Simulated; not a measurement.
Entries from a set of simulations; values are calculated unless marked as measured.

## Rb2YGe2: relaxing a made-up structure

It takes space group I4/mmm (No. 139, tetragonal). The conventional cell has a = 4.414 Å, b = 4.414 Å, c = 15.571 Å, α = 90.00°, β = 90.00°, γ = 90.00°. Nearest to Y lie 8 Ge at 3.35 Å. Rb has 4 Rb at 3.12 Å and 4 Ge at 3.47 Å nearest. Nearest to Ge lie 1 Ge at 2.43 Å and 4 Y at 3.35 Å and 4 Rb at 3.47 Å. Farther neighbours are not listed.

```xyz
5
Lattice="-2.2068 2.2068 7.7853 2.2068 -2.2068 7.7853 2.2068 2.2068 -7.7853" Properties=species:S:1:pos:R:3 pbc="T T T"
Y     0.0000    0.0000    0.0000
Rb    2.2068    0.0000    3.8926
Rb    0.0000    2.2068    3.8926
Ge    0.0000    0.0000    6.5699
Ge    0.0000    0.0000    9.0006
```

```
method               : DFT, PBE, plane-wave PAW, files of the set soft_1, scalar-relativistic, no spin, cell and ions relaxed at zero pressure; PAW set soft_1
program              : unnamed code
settings             : cutoff 420 eV, 7×7×7 k-mesh, Fermi-Dirac occupations, smearing width 0.05 eV, PAW set soft 1
cost                 : 1 run, 41 s in all on 4 threads of Intel Xeon Platinum 8375C at 2.90GHz (Ice Lake), shared host (the runs of this entry)
space group, relaxed : I4/mmm
conventional cell    : a = 4.414, b = 4.414, c = 15.571 Å; α = 90.0°, β = 90.0°, γ = 90.0°
volume per atom      : 30.33 Å³ (guess 42.33)
```

Rb2YGe2 relaxes to I4/mmm with a = 4.414, b = 4.414 and c = 15.571 Å. The guessed volume was 40 % too large.

### ZnGe2Ir2: relaxing a made-up structure

Symmetry: I4/mmm, No. 139, tetragonal system. The conventional cell has a = 4.217 Å, b = 4.217 Å, c = 9.796 Å, α = 90.00°, β = 90.00°, γ = 90.00°. Nearest to Ir lie 4 Ge at 2.45 Å and 4 Ir at 2.98 Å and 4 Zn at 3.23 Å. Ge has 1 Ge at 2.39 Å and 4 Ir at 2.45 Å nearest. Nearest to Zn lie 8 Ge at 3.21 Å and 8 Ir at 3.23 Å. Farther neighbours are not listed.

```
method               : DFT, PBE, plane-wave PAW, files of the set soft_1, scalar-relativistic, no spin, cell and ions relaxed at zero pressure; PAW set soft_1
program              : unnamed code
settings             : cutoff 420 eV, 10×10×10 k-mesh, Fermi-Dirac occupations, smearing width 0.05 eV, PAW set soft 1
cost                 : 1 run, 41 s in all on 4 threads of Intel Xeon Platinum 8375C at 2.90GHz (Ice Lake), shared host (the runs of this entry)
notes                : Spin-orbit coupling is left out, which can matter for elements this heavy. The runs have no spin, and magnetism wasn’t tested.
space group, relaxed : I4/mmm
conventional cell    : a = 4.217, b = 4.217, c = 9.796 Å; α = 90.0°, β = 90.0°, γ = 90.0°
volume per atom      : 17.42 Å³ (guess 13.57)
```

ZnGe2Ir2 relaxes to I4/mmm with a = 4.217, b = 4.217 and c = 9.796 Å. The guessed volume was 22 % too small.

[Logs are printed without paths, hosts, clocks, repeated set-up lines and the standing remarks that a program may print on its own settings, such as how far it seeks lower states.]

[Hosts, paths, dates, database ids (printed as entryN), source tags and the programs' standing remarks are cut or masked in the printed files.]
